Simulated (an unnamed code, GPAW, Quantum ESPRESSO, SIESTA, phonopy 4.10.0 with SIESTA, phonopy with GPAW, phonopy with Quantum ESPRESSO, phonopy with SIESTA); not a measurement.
# BeSi3 (Pm-3m): zone-centre modes from displaced atoms, part 2 of 2

Wanted: relaxed cell and Γ modes of BeSi3 (Pm-3m), from more than one program.

Quantum ESPRESSO 7.5; DFT LDA, scalar-relativistic, plane waves, PseudoDojo norm-conserving pseudopotentials (first level; the others are named where they enter).

So far, highest optical zone-centre mode (no LO-TO term) (cm⁻¹): step 5 (force constants by phonopy, Quantum ESPRESSO LDA (own cell)) 348; step 7 (force constants by phonopy, GPAW LDA) 353.

The structure was built from a prototype and need not be the compound's stable phase.

### 10. Displaced cells, SIESTA LDA DZP (own cell)

File forces.py:

```python
import os
import numpy as np
from ase.io import read, write
from ase.units import Rydberg
from ase.calculators.siesta import Siesta
from ase.calculators.siesta.parameters import Species
from glob import glob

def calculator(label):
    return Siesta(label='siesta', directory=label, command='mpirun -n 4 siesta < PREFIX.fdf > PREFIX.out', xc='PW92', basis_set='DZP',
                  energy_shift=0.01 * Rydberg, mesh_cutoff=800 * Rydberg, spin='non-polarized', pseudo_path=os.path.abspath('pseudo'), symlink_pseudos=True,
                  species=[Species(symbol=e, basis_set='DZP', pseudopotential=e + '.psml') for e in ['Be', 'Si']],
                  fdf_arguments={'kgrid.MonkhorstPack': ['12 0 0 0.0', '0 12 0 0.0', '0 0 12 0.0'], 'SCF.DM.Tolerance': 1e-6, 'MaxSCFIterations': 200, 'SCF.MustConverge': True,
                                 'ElectronicTemperature': '0.1 eV', 'SCF.Mixer.Weight': 0.2, 'SCF.Mixer.History': 8, 'Diag.ParallelOverK': True, 'PAO.Polarization.NonPerturbative': True,
                                 'Grid.CellSampling': ['0.5 0.5 0.0', '0.5 0.0 0.5', '0.0 0.5 0.5']})

forces = []
for name in sorted(glob('POSCAR-*')):
    atoms = read(name, format='vasp')
    atoms.calc = calculator(name.replace('POSCAR', 'disp'))
    forces.append(atoms.get_forces())
    print(name, 'energy', round(atoms.get_potential_energy(), 6), 'eV  largest force', round(float(abs(forces[-1]).max()), 5), 'eV/A', flush=True)
np.save('forces.npy', np.array(forces))
```

File POSCAR:

```
Be Si
 1.0000000000000000
     3.6893798999999974    0.0000000000000000    0.0000000000000000
     0.0000000000000000    3.6893798999999974    0.0000000000000000
     0.0000000000000000    0.0000000000000000    3.6893798999999974
 Be  Si 
   1   3
Direct
  0.0000000000000000  0.0000000000000000  0.0000000000000000
  0.0000000000000000  0.4999999999999999  0.4999999999999999
  0.4999999999999999  0.0000000000000000  0.4999999999999999
  0.4999999999999999  0.4999999999999999  0.0000000000000000
```

File displace.py:

```python
import phonopy
from phonopy.interface.calculator import read_crystal_structure, write_supercells_with_displacements

cell, info = read_crystal_structure('POSCAR', interface_mode='vasp')
ph = phonopy.Phonopy(cell, supercell_matrix=[1, 1, 1], primitive_matrix='P')
ph.generate_displacements(distance=0.02)
write_supercells_with_displacements('vasp', ph.supercell, ph.supercells_with_displacements)
ph.save('phonopy_disp.yaml')
print(len(ph.supercells_with_displacements), 'displaced supercells of', len(ph.supercell), 'atoms')
```

Started as:

```bash
$ python displace.py
$ python forces.py
```

Numbers from this step:

| Quantity | Value |
| --- | --- |
| net force left over, by displaced cell | 6.00e-5, 2.00e-5 eV/Å |

The largest force components lie between 0.053 and 0.058 eV/Å.

### 11. From forces to phonons, SIESTA LDA DZP (own cell)

File phonons.py:

```python
import numpy as np
import phonopy

ph = phonopy.load('phonopy_disp.yaml', produce_fc=False, is_nac=False)
f = np.load('forces.npy')
ph.forces = f - f.mean(axis=1, keepdims=True)
ph.produce_force_constants()
ph.symmetrize_force_constants()
ph.run_qpoints([[0, 0, 0]])
print('THz', np.round(ph.qpoints.frequencies[0], 3))
ph.set_irreps([0, 0, 0], degeneracy_tolerance=0.05)
ph.show_irreps()
```

Started as:

```bash
$ python phonons.py
```

Worked out from the results:

* highest optical zone-centre mode (no LO-TO term): 356.7 cm⁻¹
* lowest optical zone-centre mode: -116.3 cm⁻¹

No LO-TO term; unit eigenvectors of the mass-weighted matrix. The modes at Γ (shares of kinetic energy by element, %) (negative means imaginary):

| mode | frequency (cm⁻¹) | Be % | Si % |
| --- | --- | --- | --- |
| 1 | -116.3 | 64 | 36 |
| 2 | -116.3 | 64 | 36 |
| 3 | -116.3 | 64 | 36 |
| 4 | -115.8 | 0 | 100 |
| 5 | -115.8 | 0 | 100 |
| 6 | -115.8 | 0 | 100 |
| 7 | 0.0 | 10 | 90 |
| 8 | 0.0 | 10 | 90 |
| 9 | 0.0 | 10 | 90 |
| 10 | 356.7 | 26 | 74 |
| 11 | 356.7 | 26 | 74 |
| 12 | 356.7 | 26 | 74 |

The highest optical mode goes from 348 cm⁻¹ in the first level to 357 cm⁻¹, in a cell 2.3 % larger.

### 12. The two compared: Quantum ESPRESSO LDA PseudoDojo 76 (own cell) and SIESTA LDA DZP (own cell)

Modes are paired by rank here, not by symmetry.

Worked out from the results:

* root-mean-square difference: 35.58 cm⁻¹
* largest difference: 60.43 cm⁻¹

Mode numbers are those of the first run; the acoustic modes at Γ are left out. Frequencies side by side, by row:

```
q (reciprocal lattice)  mode  Quantum ESPRESSO LDA PseudoDojo 76 (own cell) (cm⁻¹)  SIESTA LDA DZP (own cell) (cm⁻¹)
                 0 0 0     1                                                -108.4                            -116.3
                 0 0 0     2                                                -108.4                            -116.3
                 0 0 0     3                                                -108.4                            -116.3
                 0 0 0     4                                                -55.37                            -115.8
                 0 0 0     5                                                -55.37                            -115.8
                 0 0 0     6                                                -55.37                            -115.8
                 0 0 0    10                                                 347.6                             356.7
                 0 0 0    11                                                 347.6                             356.7
                 0 0 0    12                                                 347.6                             356.7
```

The largest difference on the solved modes is 60.4 cm⁻¹, 17 % of the first level's highest frequency, between 55i and 116i cm⁻¹ as paired by rank.

### 13. All levels side by side

Results are set side by side.

Optical modes at the zone centre, no LO-TO term. Levels:

```csv
level,volume (Å³/atom),highest (cm⁻¹),median (cm⁻¹),lowest optical (cm⁻¹),imaginary modes
Quantum ESPRESSO LDA PseudoDojo 76 (own cell),12.28,347.6,-55.4,-108.4,6
GPAW LDA 650,12.28,353.2,-51.6,-101,6
SIESTA LDA DZP (own cell),12.55,356.7,-115.8,-116.3,6
```

The highest mode spans 347.6 to 356.7 cm⁻¹ over the rows.

### 14. What came out

```
space group after relaxation                                                   : Pm-3m
highest and lowest optical mode, Quantum ESPRESSO LDA PseudoDojo 76 (own cell) : 348 and -108 cm⁻¹
highest and lowest optical mode, GPAW LDA 650                                  : 353 and -101 cm⁻¹
highest and lowest optical mode, SIESTA LDA DZP (own cell)                     : 357 and -116 cm⁻¹
highest optical zone-centre mode (no LO-TO term) (first level)                 : 347.6 cm⁻¹
```

What this shows: With Quantum ESPRESSO LDA the optical modes of BeSi3 at the zone centre run from 108i to 348 cm⁻¹, so the structure is a saddle point at this level. In the first level's cell, GPAW LDA 650 misses Quantum ESPRESSO LDA PseudoDojo 76 by 1.7 % of its highest frequency (root mean square). Each in its own relaxed cell, SIESTA LDA DZP misses Quantum ESPRESSO LDA PseudoDojo 76 by 10 % of its highest frequency (root mean square). GPAW LDA 650 and SIESTA LDA DZP (own cell) stand 11 % apart by the same measure. Imaginary modes count as negative numbers here; near zero a small change of the force constants moves a frequency far, so these shares overstate differences in soft modes and another measure could rank the levels otherwise. Where modes are paired by rank, a crossing of modes can hide larger changes than these shares show. Every level has imaginary modes at the zone centre, so this structure is a saddle point. These are harmonic frequencies at zero temperature: anharmonic shifts and linewidths and thermal expansion are left out. In a metal the frequencies hang on the k mesh and the smearing, most of all near Kohn anomalies. The unnamed code's run uses PAW files made for PBE under another functional. The structure is a hypothetical one, built on a prototype. The electrons are smeared by 0.1 eV in the forces, which acts like an electron temperature; in a metal or semimetal, modes can move by several per cent with it and with the k mesh.

[Host names and launcher messages were left out of these logs when they were recorded.]

[Logs are printed without paths, hosts, clocks, repeated set-up lines and the standing remarks that a program may print on its own settings, such as how far it seeks lower states.]

[Hosts, paths, dates, database ids (printed as entryN), source tags and the programs' standing remarks are cut or masked in the printed files.]
